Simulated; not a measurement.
# What NaNF6 (built on the sites of a database entry of NaSbF6) distorts into, part 2 of 2

Wanted: the energy along a soft mode of NaNF6 (built on the sites of a database entry of NaSbF6) and the structure at the end.

DFT PBEsol, scalar-relativistic, plane waves, PAW.

So far, highest frequency on the path or at a solved wavevector (cm⁻¹): step 2 (the dispersion) 784. Also lowest frequency on the path (cm⁻¹): step 2 -69.9.

The structure was built from a prototype and need not be the compound's stable phase.

### 5. Energy along the mode, all amplitudes (two of the runs are shown above)

An imaginary frequency means negative curvature, so the energy should fall and then rise again as anharmonic terms take over.

Numbers from this step:

```
depth at the lowest point sampled  : 2.902 meV/atom
largest atomic shift at that point : 0.32 Å
```

Table of energy from the parent by largest atomic shift:

| largest atomic shift (Å) | energy from the parent (meV/atom) |
| --- | --- |
| 0.000 | 0 |
| 0.040 | -0.134 |
| 0.080 | -0.517 |
| 0.140 | -1.43 |
| 0.220 | -2.75 |
| 0.320 | -2.90 |
| 0.450 | 3.80 |
| 0.600 | 28.5 |

Displacement at unit largest shift by atom:

| atom | x (Å) | y (Å) | z (Å) | size |
| --- | --- | --- | --- | --- |
| Na1 | 0.00 | 0.00 | 0.00 | 0.00 |
| Na2 | 0.00 | 0.00 | 0.00 | 0.00 |
| N3 | 0.00 | 0.00 | 0.00 | 0.00 |
| N4 | 0.00 | 0.00 | 0.00 | 0.00 |
| F5 | 0.00 | 0.00 | 0.00 | 0.00 |
| F6 | 0.00 | 0.00 | 0.00 | 0.00 |
| F7 | 0.00 | 0.00 | -1.00 | 1.00 |
| F8 | 0.00 | 0.00 | 1.00 | 1.00 |
| F9 | 0.00 | 0.00 | 0.00 | 0.00 |
| F10 | 0.00 | 0.00 | 0.00 | 0.00 |
| F11 | 0.00 | 0.00 | 1.00 | 1.00 |
| F12 | 0.00 | 0.00 | -1.00 | 1.00 |
| F13 | 0.00 | 1.00 | 0.00 | 1.00 |
| F14 | 0.00 | -1.00 | 0.00 | 1.00 |
| F15 | 0.00 | -1.00 | 0.00 | 1.00 |
| F16 | 0.00 | 1.00 | 0.00 | 1.00 |

The lowest of the steps tried is at 0.32 Å, 2.90 meV/atom below the parent; the bottom of the well need not coincide with a step.

### 6. Relaxing from the distorted cell

Starting from the lowest point found, all atoms and the cell are let go, so that strain and other modes of the same symmetry can join in.

File input.yaml:

```yaml
crystal:
  lattice:
    - [0.0, -3.8883187031, -3.8883187031]
    - [0.0, 3.8883187031, -3.8883187031]
    - [7.7766374062, 0.0, 0.0]
  atoms:
    - { symbol: Na, position: [0.5, 0.5, 0.0] }
    - { symbol: Na, position: [0.0, 0.0, 0.5] }
    - { symbol: "N", position: [0.5, 0.5, 0.5] }
    - { symbol: "N", position: [0.0, 0.0, 0.0] }
    - { symbol: F, position: [0.5, 0.5, 0.6998630047] }
    - { symbol: F, position: [0.0, 0.0, 0.1998630047] }
    - { symbol: F, position: [0.8412858857, 0.2410118951, 0.0] }
    - { symbol: F, position: [0.2589881049, 0.6587141143, 0.5] }
    - { symbol: F, position: [0.5, 0.5, 0.3001369953] }
    - { symbol: F, position: [0.0, 1.0, 0.8001369953] }
    - { symbol: F, position: [0.1587141143, 0.7589881049, 0.0] }
    - { symbol: F, position: [0.7410118951, 0.3412858857, 0.5] }
    - { symbol: F, position: [0.7589881049, 0.8412858857, 0.0] }
    - { symbol: F, position: [0.3412858857, 0.2589881049, 0.5] }
    - { symbol: F, position: [0.2410118951, 0.1587141143, 0.0] }
    - { symbol: F, position: [0.6587141143, 0.7410118951, 0.5] }
kpoints:
  mp_grid: { grid: [4, 4, 4] }
hamiltonian:
  xc: pbesol
scf:
  occupations: { method: fixed }
output:
  forces: true
  stress: true
  eigenvalues: true
relax:
  adjacent_minimum: "off"
  f_tol: 0.002
  max_steps: 120
  cell: { stress_tol: 0.03 }
```

The run is started by

```sh
> dft run input.yaml --threads 8 --pin off --max-ram 14336MiB --backend cpu --events-out ev --progress --plain --runs-dir out
```

Numbers of over 12 decimals in the logs are rounded to 6 here.

Output:

```text
[...]
Crystal: 16 atoms, lattice volume = 235.150 Å³
Basis set: ecut = 420 eV, 4549 PW (Γ), exchange–correlation on 80×80×108 points (8 copies of the dense FFT grid, shifted against one another)
Bands: 72, of which v1, the nominal top of the filled ones, is band 56 counted from 1 (55 counted from 0)
Symmetry: 16 space group operations
[...]
k-points: 18 of 64
[...]
SCF iter   1: F=—  HF=-13291.258503 eV  |F-HF|=—  |Δ(HF+E_count)|=         —  Δρ=9.12e-3  dr2=8.11e-2  ethr=1.77e-3  ⟨swp⟩=4.0  Hψ=4442  notcnv=0  defer=213
[...]
SCF iter   8: F=-13291.237577 eV  HF=-13291.237577 eV  |F-HF|=1.23e-7  |Δ(HF+E_count)|=   2.36e-6  Δρ=4.16e-6  dr2=5.56e-8  ethr=8.93e-11  ⟨swp⟩=9.2  Hψ=6505  notcnv=0
SCF 1 converged in 8 iterations: F = -13291.237577 eV  dr2 = 5.56e-8
[...]
relax step   1: F+E_penalty+E_count = -13291.23757698 eV  Δ(F+E_penalty+E_count) = +0.000e0 eV  max|allowed force component| = 5.272e-1 eV/Å  Δτ_max = 0.0000 Å  P = -2.164 GPa  Ω = 235.150 Å³  (8 SCF iters, dr2 threshold 1.00e-7 eV, accepted)
Crystal: 16 atoms, lattice volume = 231.940 Å³
Basis set: ecut = 420 eV, 4501 PW (Γ), exchange–correlation on 80×80×108 points (8 copies of the dense FFT grid, shifted against one another)
[...]
iter 1 solved again at ethr=3.52e-5 eV; its pass at ethr=3.10e-3 eV (dr2=3.94e-2 eV) is discarded
[...]
SCF iter   7: F=-13291.322301 eV  HF=-13291.322301 eV  |F-HF|=4.61e-8  |Δ(HF+E_count)|=   9.18e-7  Δρ=1.26e-5  dr2=5.43e-7  ethr=1.43e-9  ⟨swp⟩=8.3  Hψ=6112  notcnv=0
SCF 2 converged in 7 iterations: F = -13291.322301 eV  dr2 = 5.43e-7
relax step   2: F+E_penalty+E_count = -13291.32230084 eV  Δ(F+E_penalty+E_count) = -8.472e-2 eV  max|allowed force component| = 3.104e-1 eV/Å  Δτ_max = 0.0315 Å  P = -1.118 GPa  Ω = 231.940 Å³  energy of the carried Pulay correction = +1.581e-2 eV  (7 SCF iters, dr2 threshold 1.60e-6 eV, accepted)
Crystal: 16 atoms, lattice volume = 224.865 Å³
Basis set: ecut = 420 eV, 4339 PW (Γ), exchange–correlation on 80×80×108 points (8 copies of the dense FFT grid, shifted against one another)
[...]
SCF iter   8: F=-13291.460371 eV  HF=-13291.460371 eV  |F-HF|=2.19e-7  |Δ(HF+E_count)|=   8.75e-7  Δρ=9.99e-6  dr2=2.71e-7  ethr=1.43e-9  ⟨swp⟩=10.2  Hψ=5389  notcnv=0
SCF 3 converged in 8 iterations: F = -13291.460371 eV  dr2 = 2.71e-7
relax step   3: F+E_penalty+E_count = -13291.46037106 eV  Δ(F+E_penalty+E_count) = -1.381e-1 eV  max|allowed force component| = 7.942e-2 eV/Å  Δτ_max = 0.1263 Å  P = +0.273 GPa  Ω = 224.865 Å³  energy of the carried Pulay correction = +5.142e-2 eV  (8 SCF iters, dr2 threshold 1.60e-6 eV, accepted)
[... from here on, the SCF cycles and remarks between the steps are left out ...]
relax step   4: F+E_penalty+E_count = -13291.56571678 eV  Δ(F+E_penalty+E_count) = -1.053e-1 eV  max|allowed force component| = 2.096e-1 eV/Å  Δτ_max = 0.1964 Å  P = -0.241 GPa  Ω = 218.357 Å³  energy of the carried Pulay correction = +8.516e-2 eV  (8 SCF iters, dr2 threshold 4.14e-7 eV, accepted)
relax step   5: F+E_penalty+E_count = -13291.56459074 eV  Δ(F+E_penalty+E_count) = +1.126e-3 eV  max|allowed force component| = 1.352e-1 eV/Å  Δτ_max = 0.0269 Å  P = -0.398 GPa  Ω = 222.189 Å³  energy of the carried Pulay correction = +6.518e-2 eV  (7 SCF iters, dr2 threshold 1.60e-6 eV, accepted)
relax step   6: F+E_penalty+E_count = -13291.57323930 eV  Δ(F+E_penalty+E_count) = -8.649e-3 eV  max|allowed force component| = 1.104e-1 eV/Å  Δτ_max = 0.0496 Å  P = -0.394 GPa  Ω = 222.564 Å³  energy of the carried Pulay correction = +6.324e-2 eV  (7 SCF iters, dr2 threshold 1.14e-6 eV, accepted)
relax step   7: F+E_penalty+E_count = -13291.59167038 eV  Δ(F+E_penalty+E_count) = -1.843e-2 eV  max|allowed force component| = 4.307e-2 eV/Å  Δτ_max = 0.0467 Å  P = +0.008 GPa  Ω = 220.654 Å³  energy of the carried Pulay correction = +7.314e-2 eV  (8 SCF iters, dr2 threshold 8.43e-7 eV, accepted)
relax step   8: F+E_penalty+E_count = -13291.59408934 eV  Δ(F+E_penalty+E_count) = -2.419e-3 eV  max|allowed force component| = 2.944e-2 eV/Å  Δτ_max = 0.0112 Å  P = +0.191 GPa  Ω = 220.196 Å³  energy of the carried Pulay correction = +7.553e-2 eV  (7 SCF iters, dr2 threshold 1.16e-7 eV, accepted)
relax step   9: F+E_penalty+E_count = -13291.58900873 eV  Δ(F+E_penalty+E_count) = +5.081e-3 eV  max|allowed force component| = 3.707e-3 eV/Å  Δτ_max = 0.0053 Å  P = -0.026 GPa  Ω = 221.279 Å³  energy of the carried Pulay correction = +6.989e-2 eV  (7 SCF iters, dr2 threshold 1.07e-7 eV, accepted)
relax step  10: F+E_penalty+E_count = -13291.58954282 eV  Δ(F+E_penalty+E_count) = -5.341e-4 eV  max|allowed force component| = 3.169e-4 eV/Å  Δτ_max = 0.0004 Å  P = +0.001 GPa  Ω = 221.177 Å³  energy of the carried Pulay correction = +7.042e-2 eV  (7 SCF iters, dr2 threshold 8.59e-10 eV, accepted)
relax step  11: F+E_penalty+E_count = -13291.54368067 eV  Δ(F+E_penalty+E_count) = +4.586e-2 eV  max|allowed force component| = 1.303e-3 eV/Å  Δτ_max = 0.0000 Å  P = -0.439 GPa  Ω = 221.177 Å³  stress off target by 5.24e-1 GPa  SCF on the basis re-selected at this cell (its energy is not comparable with the rows above)  (8 SCF iters)
relax step  12: F+E_penalty+E_count = -13291.57585080 eV  Δ(F+E_penalty+E_count) = -3.217e-2 eV  max|allowed force component| = 3.849e-2 eV/Å  Δτ_max = 0.0218 Å  P = +0.030 GPa  Ω = 215.502 Å³  energy of the carried Pulay correction = +2.786e-2 eV  (8 SCF iters, dr2 threshold 6.88e-7 eV, accepted)
relax step  13: F+E_penalty+E_count = -13291.56937953 eV  Δ(F+E_penalty+E_count) = +6.471e-3 eV  max|allowed force component| = 3.886e-3 eV/Å  Δτ_max = 0.0148 Å  P = +0.007 GPa  Ω = 217.238 Å³  energy of the carried Pulay correction = +1.958e-2 eV  (8 SCF iters, dr2 threshold 9.26e-8 eV, accepted)
relax step  14: F+E_penalty+E_count = -13291.56951761 eV  Δ(F+E_penalty+E_count) = -1.381e-4 eV  max|allowed force component| = 7.930e-4 eV/Å  Δτ_max = 0.0005 Å  P = -0.001 GPa  Ω = 217.210 Å³  energy of the carried Pulay correction = +1.971e-2 eV  (7 SCF iters, dr2 threshold 9.44e-10 eV, accepted)
relax step  15: F+E_penalty+E_count = -13291.55163708 eV  Δ(F+E_penalty+E_count) = +1.788e-2 eV  max|allowed force component| = 2.501e-4 eV/Å  Δτ_max = 0.0000 Å  P = -0.100 GPa  Ω = 217.210 Å³  stress off target by 1.20e-1 GPa  SCF on the basis re-selected at this cell (its energy is not comparable with the rows above)  (7 SCF iters)
relax step  16: F+E_penalty+E_count = -13291.55646094 eV  Δ(F+E_penalty+E_count) = -4.824e-3 eV  max|allowed force component| = 1.138e-3 eV/Å  Δτ_max = 0.0035 Å  P = -0.002 GPa  Ω = 216.334 Å³  energy of the carried Pulay correction = +4.508e-3 eV  (8 SCF iters, dr2 threshold 3.57e-8 eV, accepted)
[...]
SCF iter   6: F=-13291.551886 eV  HF=-13291.551886 eV  |F-HF|=6.55e-11  |Δ(HF+E_count)|=  1.35e-10  Δρ=1.59e-7  dr2=5.25e-11  ethr=1.00e-12  ⟨swp⟩=10.3  Hψ=5935  notcnv=0
SCF 17 converged in 6 iterations: F = -13291.551886 eV  dr2 = 5.25e-11
relax step  17: F+E_penalty+E_count = -13291.55188575 eV  Δ(F+E_penalty+E_count) = +4.575e-3 eV  max|allowed force component| = 1.186e-3 eV/Å  Δτ_max = 0.0000 Å  P = -0.016 GPa  Ω = 216.334 Å³  stress off target by 2.15e-2 GPa  SCF on the basis re-selected at this cell (its energy is not comparable with the rows above)  (6 SCF iters)
[...]
SCF converged after 6 iterations
Free energy (F): -13291.551886 eV
[...]
Internal energy: -13291.551886 eV  (E = F + TS)
E sigma→0 (E₀):  -13291.551886 eV
Fermi energy:    -1.265786 eV
[...]
--- Forces (eV/Å), atoms counted from 1 ---
  atom   1  Na    -0.00000000     0.00000000     0.00000000
  atom   2  Na    -0.00000000    -0.00000000     0.00000000
  atom   3  N     -0.00000000    -0.00000000     0.00000000
  atom   4  N     -0.00000000     0.00000000    -0.00000000
  atom   5  F      0.00118639     0.00000000     0.00000000
  atom   6  F      0.00118639     0.00000000     0.00000000
  atom   7  F      0.00000000    -0.00020116    -0.00021997
  atom   8  F     -0.00000000    -0.00020116     0.00021997
  atom   9  F     -0.00118639    -0.00000000    -0.00000000
  atom  10  F     -0.00118639    -0.00000000    -0.00000000
  atom  11  F     -0.00000000     0.00020116     0.00021997
  atom  12  F      0.00000000     0.00020116    -0.00021997
  atom  13  F     -0.00000000     0.00021997    -0.00020116
  atom  14  F      0.00000000    -0.00021997    -0.00020116
  atom  15  F      0.00000000    -0.00021997     0.00020116
  atom  16  F     -0.00000000     0.00021997     0.00020116
  max |Σ_I F_I| component: 4.12e-18 eV/Å
--- Stress (GPa, compression-positive) ---
       -0.005371      -0.000000      -0.000000
       -0.000000      -0.021524      -0.000000
       -0.000000      -0.000000      -0.021524
  P = ⅓ Tr σ = -0.0161 GPa (-0.161 kbar)
--- Band table (eV; the first three rows and the last of 18) ---
  k-point 0: bands = [... 52 lower, -1.4199, -1.4199, -1.2658, -1.2658, 0.6955, 1.0990, 4.2143, 4.3898, ... 12 higher]
  k-point 1: bands = [... 52 lower, -1.3936, -1.3936, -1.2853, -1.2853, 0.7746, 1.0612, 4.1838, 4.3069, ... 12 higher]
  k-point 2: bands = [... 52 lower, -1.3362, -1.3362, -1.3362, -1.3362, 0.9391, 0.9391, 4.1887, 4.1887, ... 12 higher]
  k-point 17: bands = [... 52 lower, -1.4486, -1.4486, -1.3808, -1.3808, 1.3818, 1.3818, 4.2258, 4.2258, ... 12 higher]
--- Relaxed structure (14 steps of the walk, 14 accepted, 3 SCFs on fresh bases) ---
  F+E_penalty+E_count = -13291.55188575 eV   max|allowed force component| = 1.186e-3 eV/Å   (the final SCF, on the basis selected at the relaxed cell)
  cell:  # Å, volume = 216.3338 Å³
    - [0, -3.733590, -3.733590]
    - [0, 3.733590, -3.733590]
    - [7.759634, 0, 0.0]
  atoms:
    - { symbol: Na, position: [0.500000, 0.500000, 0] }
    - { symbol: Na, position: [-2.730629561143667e-19, 8.143963792848497e-19, 0.5] }
    - { symbol: N, position: [0.500000, 0.500000, 0.5] }
    - { symbol: N, position: [-2.7306295611436757e-19, 8.143963792848501e-19, 0] }
    - { symbol: F, position: [0.500000, 0.500000, 0.702302] }
    - { symbol: F, position: [-2.730629561143663e-19, 8.143963792848501e-19, 0.202302] }
    - { symbol: F, position: [0.915722, 0.281753, 0] }
    - { symbol: F, position: [0.218247, 0.584278, 0.5] }
    - { symbol: F, position: [0.500000, 0.500000, 0.297698] }
    - { symbol: F, position: [0.0, 1.000000, 0.797698] }
    - { symbol: F, position: [0.084278, 0.718247, 0] }
    - { symbol: F, position: [0.781753, 0.415722, 0.5] }
    - { symbol: F, position: [0.718247, 0.915722, 0] }
    - { symbol: F, position: [0.415722, 0.218247, 0.5] }
    - { symbol: F, position: [0.281753, 0.084278, 0] }
    - { symbol: F, position: [0.584278, 0.781753, 0.5] }
```

Run time: 40 s. Hardware: 8 threads of Arm Neoverse V2, shared host; peak memory 1.1 GiB; 5 min of CPU time.

The steps of the relaxation:

| step | energy less that of the first step (eV) | largest force component (eV/Å) | pressure (GPa) | volume (Å³) |
| --- | --- | --- | --- | --- |
| 1 | 0.0000 | 0.5272 | -2.16 | 235.15 |
| 2 | -0.0847 | 0.3104 | -1.12 | 231.94 |
| 3 | -0.2228 | 0.0794 | 0.27 | 224.87 |
| 4 | -0.3281 | 0.2096 | -0.24 | 218.36 |
| 5 | -0.3270 | 0.1352 | -0.40 | 222.19 |
| 6 | -0.3357 | 0.1104 | -0.39 | 222.56 |
| 7 | -0.3541 | 0.0431 | 0.01 | 220.65 |
| 8 | -0.3565 | 0.0294 | 0.19 | 220.20 |
| 9 | -0.3514 | 0.0037 | -0.03 | 221.28 |
| 10 | -0.3520 | 0.0003 | 0.00 | 221.18 |
| 11* | -0.3061 | 0.0013 | -0.44 | 221.18 |
| 12 | -0.3383 | 0.0385 | 0.03 | 215.50 |
| 13 | -0.3318 | 0.0039 | 0.01 | 217.24 |
| 14 | -0.3319 | 0.0008 | 0.00 | 217.21 |
| 15* | -0.3141 | 0.0003 | -0.10 | 217.21 |
| 16 | -0.3189 | 0.0011 | 0.00 | 216.33 |
| 17* | -0.3143 | 0.0012 | -0.02 | 216.33 |

Relaxation steps marked * repeat the geometry before them on a plane-wave basis chosen anew for their cell, so energy and pressure can jump there.

The run keeps the 16 symmetry operations that it works with, so distortions that break them were not tested.

| conventional cell, symmetrised | before | after | change |
| --- | --- | --- | --- |
| a (Å) | 5.499 | 5.280 | -4.0 % |
| b (Å) | 5.499 | 5.280 | -4.0 % |
| c (Å) | 7.777 | 7.760 | -0.2 % |
| volume (Å³/atom) | 14.70 | 13.52 | -8.0 % |

The atoms that moved most (Å, as changes of fractional coordinates times the final cell):

| atom | dx | dy | dz | length |
| --- | --- | --- | --- | --- |
| F12 | 0.000 | 0.126 | -0.430 | 0.448 |
| F15 | 0.000 | -0.430 | 0.126 | 0.448 |
| F11 | 0.000 | 0.126 | 0.430 | 0.448 |
| F16 | 0.000 | 0.430 | 0.126 | 0.448 |
| F7 | 0.000 | -0.126 | -0.430 | 0.448 |
| F14 | 0.000 | -0.430 | -0.126 | 0.448 |
| F13 | 0.000 | 0.430 | -0.126 | 0.448 |
| F8 | 0.000 | -0.126 | 0.430 | 0.448 |

Final coordinates:

```
Na N F
1.0
     0.00000   -3.73359   -3.73359
     0.00000    3.73359   -3.73359
     7.75963    0.00000    0.00000
Na N F
2 2 12
Cartesian
  0.0000 0.0000 -3.7336
  3.8798 0.0000 0.0000
  3.8798 0.0000 -3.7336
  0.0000 0.0000 0.0000
  5.4496 0.0000 -3.7336
  1.5698 0.0000 0.0000
  0.0000 -2.3670 -4.4709
  3.8798 1.3666 -2.9963
  2.3100 0.0000 -3.7336
  6.1898 3.7336 -3.7336
  0.0000 2.3670 -2.9963
  3.8798 -1.3666 -4.4709
  0.0000 0.7373 -6.1006
  3.8798 -0.7373 -2.3670
  0.0000 -0.7373 -1.3666
  3.8798 0.7373 -5.1002
```

Numbers from this step:

```yaml
pressure: -0.01614 GPa
gap_on_the_k_mesh: 1.961 eV
volume_per_atom: 13.52 Å³
```

The distorted start has space group P4/mnc; the relaxation ends in P4/mnc.

### 7. The phases reached

The phases reached along the modes that were followed are set side by side.

Energies are those of the first relaxation, on the mesh of the frozen mode; space group, volume and gap are those of the last relaxation. Phases, by row:

| mode frozen in | space group | energy from parent (meV/atom) | volume (Å³/atom) | gap on mesh (eV) | lowest zone-centre optical mode (cm⁻¹) | largest shift (Å) |
| --- | --- | --- | --- | --- | --- | --- |
| parent | Fm-3m | 0 | 14.7 | 1.878 | – | – |
| q = (0, 0, 0), 70i cm⁻¹ | I4/m | -22.59 | 13.51 | 1.987 | -55.9 | 0.747 |
| q = (0, 0, 0), 70i cm⁻¹ | R-3 | -49.2 | 11.59 | 2.099 | 55.3 | 0.876 |
| q = (0, 0, 0), 70i cm⁻¹ | C2/m | -46.02 | 12.38 | 2.019 | -49.5 | 1.281 |
| q = (0, -0.5, -0.5), 70i cm⁻¹ | P4/mnc | -22.55 | 13.52 | 1.961 | – | 0.748 |

### 8. Summary of results

```json
{
 "unstable mode of the parent": "q = (0, -0.5, -0.5), 70i cm⁻¹",
 "depth at the lowest point sampled": "2.90 meV/atom",
 "largest atomic shift at that point": "0.32 Å",
 "space group reached (within 0.01 Å)": "P4/mnc",
 "energy gained over the parent (first relaxation, on the mesh of the frozen mode)": "22.5 meV/atom",
 "volume per atom, phase reached": "13.5 Å³",
 "gap on the k-mesh, phase reached": "1.96 eV"
}
```

**Reading.** Along this mode the structure falls into P4/mnc, 22.5 meV/atom below the parent. At the parent's cell the well is 2.902 meV/atom deep on the steps tried, with its lowest point at a shift of 0.32 Å. Relaxing atoms and cell changes the gain by +19.64 meV/atom against the lowest step (energies at zero smearing). Most of the total comes from this relaxation. The modes of the phase reached were not computed on this path. Of the 4 patterns followed to their end from this parent, this one ends 26.7 meV/atom above the lowest, R-3. Each path keeps the symmetry of its pattern, so a lower phase may lie along a pattern not tried. The program warns that the interpolation holds no quadrupole term, so branches close to Γ can be off in this crystal. The starting cell was built on a prototype and not taken from a measurement, so the phase need not exist.

[Logs are printed without paths, hosts, clocks, repeated set-up lines and the standing remarks that a program may print on its own settings, such as how far it seeks lower states.]

[Hosts, paths, dates, database ids (printed as entryN), source tags and the programs' standing remarks are cut or masked in the printed files.]
